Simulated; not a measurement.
# CH on Zr(0001), bridge start, 2x2 cell: work function, bands and core levels, part 2 of 6

Aim: how the adsorbate changes the work function, the valence spectrum and the core levels in CH on Zr(0001), bridge start, 2x2 cell.

DFT, PBE, plane-wave PAW, default files, scalar-relativistic.

So far, work function, upper face (eV): step 2 (the clean face) 4.16.

## 3. Relaxing the atoms

System of this step: Zr16HC. The cell holds 18 atoms: 1 H, 1 C and 16 Zr. Its edges and angles: a = 6.460 Å, b = 6.460 Å, c = 25.305 Å, α = 90.0°, β = 90.0°, γ = 60.0°. It derives from Zr. How the cell was made: adsorbate; added: CH; site: bridge; coverage 0.25 monolayer; cell: 2x2; on one face. Regions: ad, 2 atoms (1 H and 1 C); L1, 4 atoms (4 Zr); L2, 4 atoms (4 Zr); L3, 4 atoms (4 Zr); rest, 4 atoms (4 Zr). Vacuum lies along c.

Levels and vacuum steps follow bond lengths, so the atoms are relaxed first. 8 atoms are held to stand for the bulk. A dipole correction cancels the field between unlike faces.

File input.yaml:

```yaml
crystal:
  lattice:
    - [6.46, 0.0, 0.0]
    - [3.23, 5.5945241084, 0.0]
    - [0.0, 0.0, 25.305]
  atoms:
    - { symbol: H, position: [0.252702778, 0.0, 0.703615886] }
    - { symbol: C, position: [0.250487189, 0.0, 0.660146216] }
    - { symbol: Zr, position: [0.0, 0.0, 0.602845287] }
    - { symbol: Zr, position: [0.5, 0.0, 0.602845287] }
    - { symbol: Zr, position: [0.0, 0.5, 0.602845287] }
    - { symbol: Zr, position: [0.5, 0.5, 0.602845287] }
    - { symbol: Zr, position: [0.833333333, 0.333333333, 0.500691563] }
    - { symbol: Zr, position: [0.333333333, 0.333333333, 0.500691563] }
    - { symbol: Zr, position: [0.833333333, 0.833333333, 0.500691563] }
    - { symbol: Zr, position: [0.333333333, 0.833333333, 0.500691563] }
    - { symbol: Zr, position: [0.0, 0.0, 0.398537838] }
    - { symbol: Zr, position: [0.5, 0.0, 0.398537838] }
    - { symbol: Zr, position: [0.0, 0.5, 0.398537838] }
    - { symbol: Zr, position: [0.5, 0.5, 0.398537838] }
    - { symbol: Zr, position: [0.833333333, 0.333333333, 0.296384114] }
    - { symbol: Zr, position: [0.333333333, 0.333333333, 0.296384114] }
    - { symbol: Zr, position: [0.833333333, 0.833333333, 0.296384114] }
    - { symbol: Zr, position: [0.333333333, 0.833333333, 0.296384114] }
kpoints:
  mp_grid: { grid: [6, 6, 1] }
scf:
  occupations: { method: fermi_dirac, width: 0.05 }
  n_extra_bands: 14
hamiltonian:
  xc: pbe
  pseudopotentials: { kind: paw }
output:
  forces: true
  write_potential: true
  volumetric_format: []
efield:
  axis: 3
  dipole_correction: true
relax:
  f_tol: 0.03
  max_steps: 45
  constraints: [{ sites: [10, 11, 12, 13, 14, 15, 16, 17] }]
```

Run with:

```sh
dft run input.yaml --threads 8 --pin off --max-ram 20480MiB --backend cpu --events-out ev --progress --plain --runs-dir out
```

Numbers of over 12 decimals in the logs are rounded to 6 here.

Output:

```text
[...]
Crystal: 18 atoms, lattice volume = 914.539 Å³
Basis set: ecut = 420 eV, 17941 PW (Γ), exchange–correlation on 90×90×360 points (8 copies of the dense FFT grid, shifted against one another)
Bands: 113, of which v1, the nominal top of the filled ones, is band 99 counted from 1 (98 counted from 0)
Symmetry: 1 space group operations
[...]
k-points: 20 of 36 (time reversal used)
[...]
SCF iter   1: F=—  HF=-67200.889322 eV  |F-HF|=—  |Δ(HF+E_count)|=         —  Δρ=5.17e-3  dr2=4.65e0  ethr=1.77e-3  p=0.019 e·Å  D=3.69e-3 V/Å  ΔV_dip=-0.09 eV  dr2_dipole=2.18e0  V_vac-E_F(+/−)=4.09/4.18 eV  ⟨swp⟩=8.5  Hψ=10794  notcnv=0
[...]
SCF iter   6: F=-67200.833410 eV  HF=-67200.833417 eV  |F-HF|=7.08e-6  |Δ(HF+E_count)|=   9.85e-6  Δρ=1.76e-5  dr2=1.11e-5  ethr=1.14e-8  p=0.013 e·Å  D=2.55e-3 V/Å  ΔV_dip=-0.06 eV  dr2_dipole=4.90e-7  V_vac-E_F(+/−)=4.13/4.20 eV  ⟨swp⟩=14.6  Hψ=25397  notcnv=0
[...]
SCF 1 converged in 6 iterations: F = -67200.833410 eV  dr2 = 1.11e-5
[...]
relax step   1: F+E_penalty+E_count = -67200.83341020 eV  Δ(F+E_penalty+E_count) = +0.000e0 eV  max|allowed force component| = 9.015e-1 eV/Å  Δτ_max = 0.0000 Å  (6 SCF iters, dr2 threshold 2.25e-5 eV, accepted)
[...]
SCF iter   1: F=—  HF=-67201.386265 eV  |F-HF|=—  |Δ(HF+E_count)|=         —  Δρ=8.64e-3  dr2=7.49e0  ethr=3.10e-3  p=0.013 e·Å  D=2.55e-3 V/Å  ΔV_dip=-0.06 eV  dr2_dipole=1.70e0  V_vac-E_F(+/−)=4.14/4.21 eV  ⟨swp⟩=4.2  Hψ=4956  notcnv=0
[...]
SCF iter   6: F=-67201.044982 eV  HF=-67201.044985 eV  |F-HF|=2.17e-6  |Δ(HF+E_count)|=   3.14e-7  Δρ=3.36e-5  dr2=1.78e-5  ethr=2.58e-8  p=0.038 e·Å  D=7.48e-3 V/Å  ΔV_dip=-0.19 eV  dr2_dipole=6.09e-7  V_vac-E_F(+/−)=3.99/4.18 eV  ⟨swp⟩=12.3  Hψ=23715  notcnv=0
[...]
SCF 2 converged in 6 iterations: F = -67201.044982 eV  dr2 = 1.78e-5
relax step   2: F+E_penalty+E_count = -67201.04498235 eV  Δ(F+E_penalty+E_count) = -2.116e-1 eV  max|allowed force component| = 5.379e-1 eV/Å  Δτ_max = 0.1926 Å  (6 SCF iters, dr2 threshold 5.08e-5 eV, accepted)
[...]
SCF iter   6: F=-67201.117444 eV  HF=-67201.117448 eV  |F-HF|=3.24e-6  |Δ(HF+E_count)|=   1.53e-5  Δρ=2.03e-5  dr2=6.57e-6  ethr=9.18e-9  p=0.058 e·Å  D=1.14e-2 V/Å  ΔV_dip=-0.29 eV  dr2_dipole=6.67e-8  V_vac-E_F(+/−)=3.90/4.19 eV  ⟨swp⟩=13.4  Hψ=24372  notcnv=0
[...]
SCF 3 converged in 6 iterations: F = -67201.117444 eV  dr2 = 6.57e-6
relax step   3: F+E_penalty+E_count = -67201.11744440 eV  Δ(F+E_penalty+E_count) = -7.246e-2 eV  max|allowed force component| = 3.392e-1 eV/Å  Δτ_max = 0.0936 Å  (6 SCF iters, dr2 threshold 1.81e-5 eV, accepted)
[... from here on, the SCF cycles and remarks between the steps are left out ...]
relax step   4: F+E_penalty+E_count = -67201.14493261 eV  Δ(F+E_penalty+E_count) = -2.749e-2 eV  max|allowed force component| = 1.885e-1 eV/Å  Δτ_max = 0.0972 Å  (5 SCF iters, dr2 threshold 4.10e-5 eV, accepted)
relax step   5: F+E_penalty+E_count = -67201.19198563 eV  Δ(F+E_penalty+E_count) = -4.705e-2 eV  max|allowed force component| = 4.389e-1 eV/Å  Δτ_max = 0.1945 Å  (6 SCF iters, dr2 threshold 1.10e-5 eV, accepted)
relax step   6: F+E_penalty+E_count = -67201.27096928 eV  Δ(F+E_penalty+E_count) = -7.898e-2 eV  max|allowed force component| = 5.306e-1 eV/Å  Δτ_max = 0.1952 Å  (5 SCF iters, dr2 threshold 5.95e-5 eV, accepted)
relax step   7: F+E_penalty+E_count = -67201.38645940 eV  Δ(F+E_penalty+E_count) = -1.155e-1 eV  max|allowed force component| = 4.495e-1 eV/Å  Δτ_max = 0.1951 Å  (5 SCF iters, dr2 threshold 1.00e-4 eV, accepted)
relax step   8: F+E_penalty+E_count = -67201.42883716 eV  Δ(F+E_penalty+E_count) = -4.238e-2 eV  max|allowed force component| = 5.854e-1 eV/Å  Δτ_max = 0.1909 Å  (5 SCF iters, dr2 threshold 1.00e-4 eV, accepted)
relax step   9: F+E_penalty+E_count = -67201.48446298 eV  Δ(F+E_penalty+E_count) = -5.563e-2 eV  max|allowed force component| = 1.346e-1 eV/Å  Δτ_max = 0.2000 Å  (6 SCF iters, dr2 threshold 1.00e-4 eV, accepted)
relax step  10: F+E_penalty+E_count = -67201.49218112 eV  Δ(F+E_penalty+E_count) = -7.718e-3 eV  max|allowed force component| = 4.460e-2 eV/Å  Δτ_max = 0.0574 Å  (7 SCF iters, dr2 threshold 1.13e-6 eV, accepted)
SCF iter   1: F=—  HF=-67201.494066 eV  |F-HF|=—  |Δ(HF+E_count)|=         —  Δρ=5.89e-4  dr2=5.79e-3  ethr=6.72e-5  p=0.061 e·Å  D=1.20e-2 V/Å  ΔV_dip=-0.30 eV  dr2_dipole=6.30e-4  V_vac-E_F(+/−)=3.88/4.18 eV  ⟨swp⟩=2.0  Hψ=3787  notcnv=0
[...]
SCF iter   6: F=-67201.492736 eV  HF=-67201.492736 eV  |F-HF|=2.29e-8  |Δ(HF+E_count)|=   3.89e-7  Δρ=1.64e-6  dr2=3.35e-8  ethr=5.08e-11  p=0.060 e·Å  D=1.20e-2 V/Å  ΔV_dip=-0.30 eV  dr2_dipole=6.82e-12  V_vac-E_F(+/−)=3.88/4.18 eV  ⟨swp⟩=11.0  Hψ=18052  notcnv=0
SCF 11 converged in 6 iterations: F = -67201.492736 eV  dr2 = 3.35e-8
relax step  11: F+E_penalty+E_count = -67201.49273628 eV  Δ(F+E_penalty+E_count) = -5.552e-4 eV  max|allowed force component| = 2.010e-2 eV/Å  Δτ_max = 0.0186 Å  (6 SCF iters, accepted)
NSCF: frozen V_eff on 20 k-points
[...]
SCF converged after 6 iterations
Free energy (F): -67201.492736 eV
[...]
Internal energy: -67201.290560 eV  (E = F + TS)
E sigma→0 (E₀):  -67201.391648 eV
Entropy (-TS):   -0.202176 eV (-11.232 meV/atom)
Fermi energy:    3.522248 eV
Dipole field:    D = 0.011968 V/Å  (p = 0.060488 e·Å, saw-weighted, corrected)
Work function:   Φ+ = 3.8786 eV   Φ− = 4.1813 eV
[...]
--- Forces (eV/Å), atoms counted from 1 ---
  atom   1  H     -0.00016797     0.00123139     0.02009972
  atom   2  C     -0.00033800     0.00185186    -0.00630856
  atom   3  Zr    -0.00798951    -0.00271046    -0.00289221
  atom   4  Zr     0.00689321     0.00072542    -0.00159189
  atom   5  Zr     0.00220530     0.00680192    -0.00914272
  atom   6  Zr    -0.00054526    -0.00090423     0.00313995
  atom   7  Zr    -0.00435031    -0.00432043    -0.00196837
  atom   8  Zr     0.00396639    -0.00442859    -0.00231547
  atom   9  Zr     0.00014306     0.00134191    -0.00379202
  atom  10  Zr     0.00007754     0.00389433     0.00453898
  atom  11  Zr    -0.01630737    -0.00738651    -0.54063291
  atom  12  Zr     0.01637454    -0.00754706    -0.54096480
  atom  13  Zr     0.00005914     0.01496910    -0.52244540
  atom  14  Zr    -0.00007256    -0.00413961    -0.53475957
  atom  15  Zr     0.00027982    -0.00035508     0.53306928
  atom  16  Zr    -0.00024385    -0.00032749     0.53334669
  atom  17  Zr     0.00001296     0.00032112     0.54131963
  atom  18  Zr    -0.00000455     0.00108502     0.53129345
  max |Σ_I F_I| component: 1.03e-4 eV/Å
--- Band table (eV; the first three rows and the last of 20) ---
  k-point 0: bands = [... 95 lower, 3.7197, 3.8139, 3.8668, 4.0556, 4.2694, 4.2725, 4.3282, 4.3866, ... 10 higher]
  k-point 1: bands = [... 95 lower, 3.6685, 3.7220, 3.7801, 3.8961, 4.0227, 4.0298, 4.0859, 4.1701, ... 10 higher]
  k-point 2: bands = [... 95 lower, 3.4610, 3.4643, 3.5150, 3.6008, 3.6367, 3.6584, 3.7578, 3.8014, ... 10 higher]
  k-point 19: bands = [... 95 lower, 3.0651, 3.2040, 3.2280, 3.3712, 3.4071, 3.4886, 3.5582, 3.6455, ... 10 higher]
--- Relaxed structure (11 steps of the walk, 11 accepted, 0 SCFs on fresh bases) ---
  F+E_penalty+E_count = -67201.49273628 eV   max|allowed force component| = 2.010e-2 eV/Å
  atoms:
    - { symbol: H, position: [0.168335, 0.163796, 0.692615] }
    - { symbol: C, position: [0.167819, 0.164538, 0.648670] }
    - { symbol: Zr, position: [0.000772372, -0.00100893, 0.602797] }
    - { symbol: Zr, position: [0.500346, -0.00111259, 0.602774] }
    - { symbol: Zr, position: [0.000564854, 0.498806, 0.603327] }
    - { symbol: Zr, position: [0.499999, 0.499992, 0.599771] }
    - { symbol: Zr, position: [0.834013, 0.333349, 0.504064] }
    - { symbol: Zr, position: [0.332660, 0.333349, 0.504063] }
    - { symbol: Zr, position: [0.833650, 0.832777, 0.502610] }
    - { symbol: Zr, position: [0.333138, 0.833714, 0.503737] }
    - { symbol: Zr, position: [0.0, 0.0, 0.398538] }
    - { symbol: Zr, position: [0.500000, 0.0, 0.398538] }
    - { symbol: Zr, position: [-2.7755575615628914e-17, 0.5, 0.398538] }
    - { symbol: Zr, position: [0.500000, 0.5, 0.398538] }
    - { symbol: Zr, position: [0.833333, 0.333333333, 0.296384] }
    - { symbol: Zr, position: [0.333333, 0.333333333, 0.296384] }
    - { symbol: Zr, position: [0.833333, 0.833333333, 0.296384] }
    - { symbol: Zr, position: [0.333333, 0.833333333, 0.296384] }
```

Elapsed: 4.5 min, on 8 threads of Arm Neoverse V2, shared host; peak memory 4.3 GiB.

Relaxation path:

```csv
step,energy less that of the first step (eV),largest force component (eV/Å)
1,0.0000,0.9015
2,-0.2116,0.5379
3,-0.2840,0.3392
4,-0.3115,0.1885
5,-0.3586,0.4389
6,-0.4376,0.5306
7,-0.5530,0.4495
8,-0.5954,0.5854
9,-0.6511,0.1346
10,-0.6588,0.0446
11,-0.6593,0.0201
```

The atoms that moved most (Å):

```csv
atom,dx,dy,dz,length
C2,-0.003,0.921,-0.290,0.965
H1,-0.016,0.916,-0.278,0.958
Zr7,0.004,0.000,0.085,0.085
Zr8,-0.004,0.000,0.085,0.085
Zr6,0.000,0.000,-0.078,0.078
Zr10,0.000,0.002,0.077,0.077
Zr9,0.000,-0.003,0.049,0.049
Zr5,0.000,-0.007,0.012,0.014
```

This step gave:

- free energy: -67201.4927 eV
- energy at zero smearing: -67201.3916 eV
- smearing term TS: 0.2022 eV
- Fermi energy: 3.522 eV
- symmetry operations: 1
- work function, upper face: 3.878 eV

The relaxation ends 37 meV an atom lower, with a largest force component of 0.020 eV/Å on the free atoms. For the work function, upper face, step 2 gave 4.16 eV; this run, with 18 atoms, gives 3.88 eV (-7 %).

## 4. Bands by layer

This is the main run. States are solved along the surface zone's path and weighed by where they lie along the normal, since photoemission sees the top layers. The cell holds 4 small cells, so the bands are unfolded.

File input.yaml:

```yaml
crystal:
  lattice:
    - [6.46, 0.0, 0.0]
    - [3.23, 5.5945241084, 0.0]
    - [0.0, 0.0, 25.305]
  atoms:
    - { symbol: H, position: [0.1683345904, 0.1637959278, 0.6926145411] }
    - { symbol: C, position: [0.1678190269, 0.164538023, 0.6486700347] }
    - { symbol: Zr, position: [0.0007723722, -0.0010089303, 0.6027970774] }
    - { symbol: Zr, position: [0.5003463789, -0.0011125876, 0.6027736145] }
    - { symbol: Zr, position: [0.0005648542, 0.4988059725, 0.6033273948] }
    - { symbol: Zr, position: [0.4999990489, 0.4999916931, 0.5997707523] }
    - { symbol: Zr, position: [0.8340131907, 0.3333486654, 0.504063586] }
    - { symbol: Zr, position: [0.3326604719, 0.3333488767, 0.5040631694] }
    - { symbol: Zr, position: [0.8336500722, 0.8327768598, 0.5026097549] }
    - { symbol: Zr, position: [0.333138378, 0.8337143633, 0.5037366276] }
    - { symbol: Zr, position: [0.0, 0.0, 0.398537838] }
    - { symbol: Zr, position: [0.5, 0.0, 0.398537838] }
    - { symbol: Zr, position: [0.0, 0.5, 0.398537838] }
    - { symbol: Zr, position: [0.5, 0.5, 0.398537838] }
    - { symbol: Zr, position: [0.833333333, 0.333333333, 0.296384114] }
    - { symbol: Zr, position: [0.333333333, 0.333333333, 0.296384114] }
    - { symbol: Zr, position: [0.833333333, 0.833333333, 0.296384114] }
    - { symbol: Zr, position: [0.333333333, 0.833333333, 0.296384114] }
kpoints:
  mp_grid: { grid: [6, 6, 1] }
scf:
  occupations: { method: fermi_dirac, width: 0.05 }
  n_extra_bands: 25
hamiltonian:
  xc: pbe
  pseudopotentials: { kind: paw }
output:
  forces: true
  write_potential: true
  volumetric_format: []
  dos:
    projected:
      site_lists:
        adsorbate: [0, 1]
        layer_1: [2, 3, 4, 5]
        layer_2: [6, 7, 8, 9]
        layer_3: [10, 11, 12, 13]
        other_layers: [14, 15, 16, 17]
    de: 0.05
    e_range: [-30, 12]
    method: { smearing: { sigma: 0.15, scheme: gaussian } }
  eigenstates:
    kpoints:
      - [0.33333333, -0.33333333, 0.0]
      - [0.25, -0.375, 0.0]
      - [0.16666667, -0.41666667, 0.0]
      - [0.08333333, -0.45833333, 0.0]
      - [0.0, 0.5, 0.0]
      - [-0.08333333, 0.45833333, 0.0]
      # [... 29 more points ...]
      - [0.25, 0.5, 0.0]
      - [0.29166667, -0.41666667, 0.0]
    e_range: [-8.0, 4.0]
    unfold:
      supercell_matrix: [[2, 0, 0], [0, 2, 0], [0, 0, 1]]
      layers:
        axis: 3
        edges: [0.138313, 0.424837, 0.424937, 0.574447, 0.574547, 0.850684]
efield:
  axis: 3
  dipole_correction: true
```

Output:

```text
[...]
Crystal: 18 atoms, lattice volume = 914.539 Å³
Basis set: ecut = 420 eV, 17941 PW (Γ), exchange–correlation on 90×90×360 points (8 copies of the dense FFT grid, shifted against one another)
Bands: 124, of which v1, the nominal top of the filled ones, is band 99 counted from 1 (98 counted from 0)
Symmetry: 1 space group operations
[...]
k-points: 20 of 36 (time reversal used)
[...]
SCF iter   1: F=—  HF=-67201.574529 eV  |F-HF|=—  |Δ(HF+E_count)|=         —  Δρ=5.46e-3  dr2=5.24e0  ethr=1.77e-3  p=0.060 e·Å  D=1.19e-2 V/Å  ΔV_dip=-0.30 eV  dr2_dipole=2.12e0  V_vac-E_F(+/−)=3.86/4.17 eV  ⟨swp⟩=8.4  Hψ=11494  notcnv=0
[...]
SCF iter   9: F=-67201.492736 eV  HF=-67201.492736 eV  |F-HF|=3.22e-9  |Δ(HF+E_count)|=   1.88e-8  Δρ=6.29e-7  dr2=1.10e-8  ethr=5.08e-11  p=0.060 e·Å  D=1.20e-2 V/Å  ΔV_dip=-0.30 eV  dr2_dipole=1.70e-9  V_vac-E_F(+/−)=3.88/4.18 eV  ⟨swp⟩=9.3  Hψ=15681  notcnv=0
[...]
SCF 1 converged in 9 iterations: F = -67201.492736 eV  dr2 = 1.10e-8
[...]
efield: sawtooth ramp at fractional position 0.9445 (kept from the solve that this one continues, or follows in the run), width 0.1000; the density the first Hamiltonian is built on has a dipole p = 0.060 e·Å; the dipole correction subtracts the counter field D = 1.20e-2 V/Å, which shifts the + side's vacuum level by -0.30 eV against the − side's; the planar-averaged density in the ramp window peaks in size at 1.3e-5 e/Å³
[...]
SCF converged after 9 iterations
Free energy (F): -67201.492736 eV
[...]
Internal energy: -67201.290561 eV  (E = F + TS)
E sigma→0 (E₀):  -67201.391648 eV
Entropy (-TS):   -0.202176 eV (-11.232 meV/atom)
Fermi energy:    3.522533 eV
Dipole field:    D = 0.011930 V/Å  (p = 0.060296 e·Å, saw-weighted, corrected)
Work function:   Φ+ = 3.8790 eV   Φ− = 4.1807 eV
[...]
--- Forces (eV/Å), atoms counted from 1 ---
  atom   1  H     -0.00016846     0.00123606     0.02009773
  atom   2  C     -0.00033014     0.00174011    -0.00632651
  atom   3  Zr    -0.00803140    -0.00269517    -0.00284918
  atom   4  Zr     0.00693670     0.00074929    -0.00155208
  atom   5  Zr     0.00221351     0.00677979    -0.00919573
  atom   6  Zr    -0.00055108    -0.00092588     0.00311914
  atom   7  Zr    -0.00438058    -0.00429232    -0.00194962
  atom   8  Zr     0.00399592    -0.00440501    -0.00229024
  atom   9  Zr     0.00014032     0.00133331    -0.00378755
  atom  10  Zr     0.00008113     0.00385729     0.00450443
  atom  11  Zr    -0.01628546    -0.00739689    -0.54062819
  atom  12  Zr     0.01635273    -0.00755630    -0.54095603
  atom  13  Zr     0.00006024     0.01496605    -0.52245936
  atom  14  Zr    -0.00007354    -0.00411786    -0.53474849
  atom  15  Zr     0.00026551    -0.00033892     0.53309523
  atom  16  Zr    -0.00022976    -0.00030137     0.53337281
  atom  17  Zr     0.00002187     0.00030965     0.54133375
  atom  18  Zr    -0.00001333     0.00105636     0.53132334
  max |Σ_I F_I| component: 1.03e-4 eV/Å
--- Band table (eV; the first three rows and the last of 20) ---
  k-point 0: bands = [... 95 lower, 3.7200, 3.8142, 3.8670, 4.0559, 4.2697, 4.2728, 4.3285, 4.3869, ... 21 higher]
  k-point 1: bands = [... 95 lower, 3.6688, 3.7223, 3.7803, 3.8964, 4.0230, 4.0301, 4.0862, 4.1704, ... 21 higher]
  k-point 2: bands = [... 95 lower, 3.4613, 3.4646, 3.5153, 3.6011, 3.6370, 3.6587, 3.7580, 3.8017, ... 21 higher]
  k-point 19: bands = [... 95 lower, 3.0654, 3.2043, 3.2283, 3.3715, 3.4074, 3.4889, 3.5585, 3.6457, ... 21 higher]
```

Elapsed: 2.3 min, on 8 threads; peak memory 6.8 GiB; 18 min of CPU time.

The column dr2 measures how far the density is from self-consistency, as an energy; F and HF (Harris–Foulkes) agree once it is small.

Numbers from this step:

```yaml
fermi_energy: 3.523 eV
share_of_occupied_states_in_no_projected_shell: 0.0071 of the occupied states in the window
dos_at_the_fermi_level: 25.05 states/eV/cell
work_function_upper_face: 3.879 eV
```

A(k,E), total over k along the path and E. Zero: Fermi level.

Ten even steps from '_' (0.0 eV⁻¹) to '@' (9.3 eV⁻¹), each cell a mean:
```
....::::..::--==++++==========++**==--::::--==----::........
______..--::..::--++@@@@@@@@@@##==::::--++++==--------..____
....::::::::::::::--++##%%##**==----------::::::::::----....
**++======------==++++==----==++==------::::::::::------++**
======--::::::====----::::::::--==--::::............::======
--==--==++++====--::..________..::----::::::::::::::::--==--
++++++==++++==::..________________..::--::::::::::::::--++++
++==--::::::::..____________________..::::------------====++
::::====--::..::..________________::::::::........::------::
____....::::........__________..::....::::------====--..____
________............::......::::........----------::..______
____________......__....::::..____........____..____________
______________........________........______________________
________________..__..........____..________________________
__________________..__________....__________________________
__________________..............____________________________
______________________......________________________________
____________________________________________________________
____________________________________________________________
____________________________________________________________
____________________________________________________________
____________________________________________________________
```
Columns: k along the path (Å⁻¹) from 0 to 3.07; rows upwards: E (eV) from -7.7 to 1.71.

[end of part 2 of 6]

[Logs are printed without paths, hosts, clocks, repeated set-up lines and the standing remarks that a program may print on its own settings, such as how far it seeks lower states.]

[Hosts, paths, dates, database ids (printed as entryN), source tags and the programs' standing remarks are cut or masked in the printed files.]

[Maps of the electrostatic potential energy from the program leave out the sawtooth potential of an applied field or a dipole correction, so their vacuum need not be flat; work functions include it.]
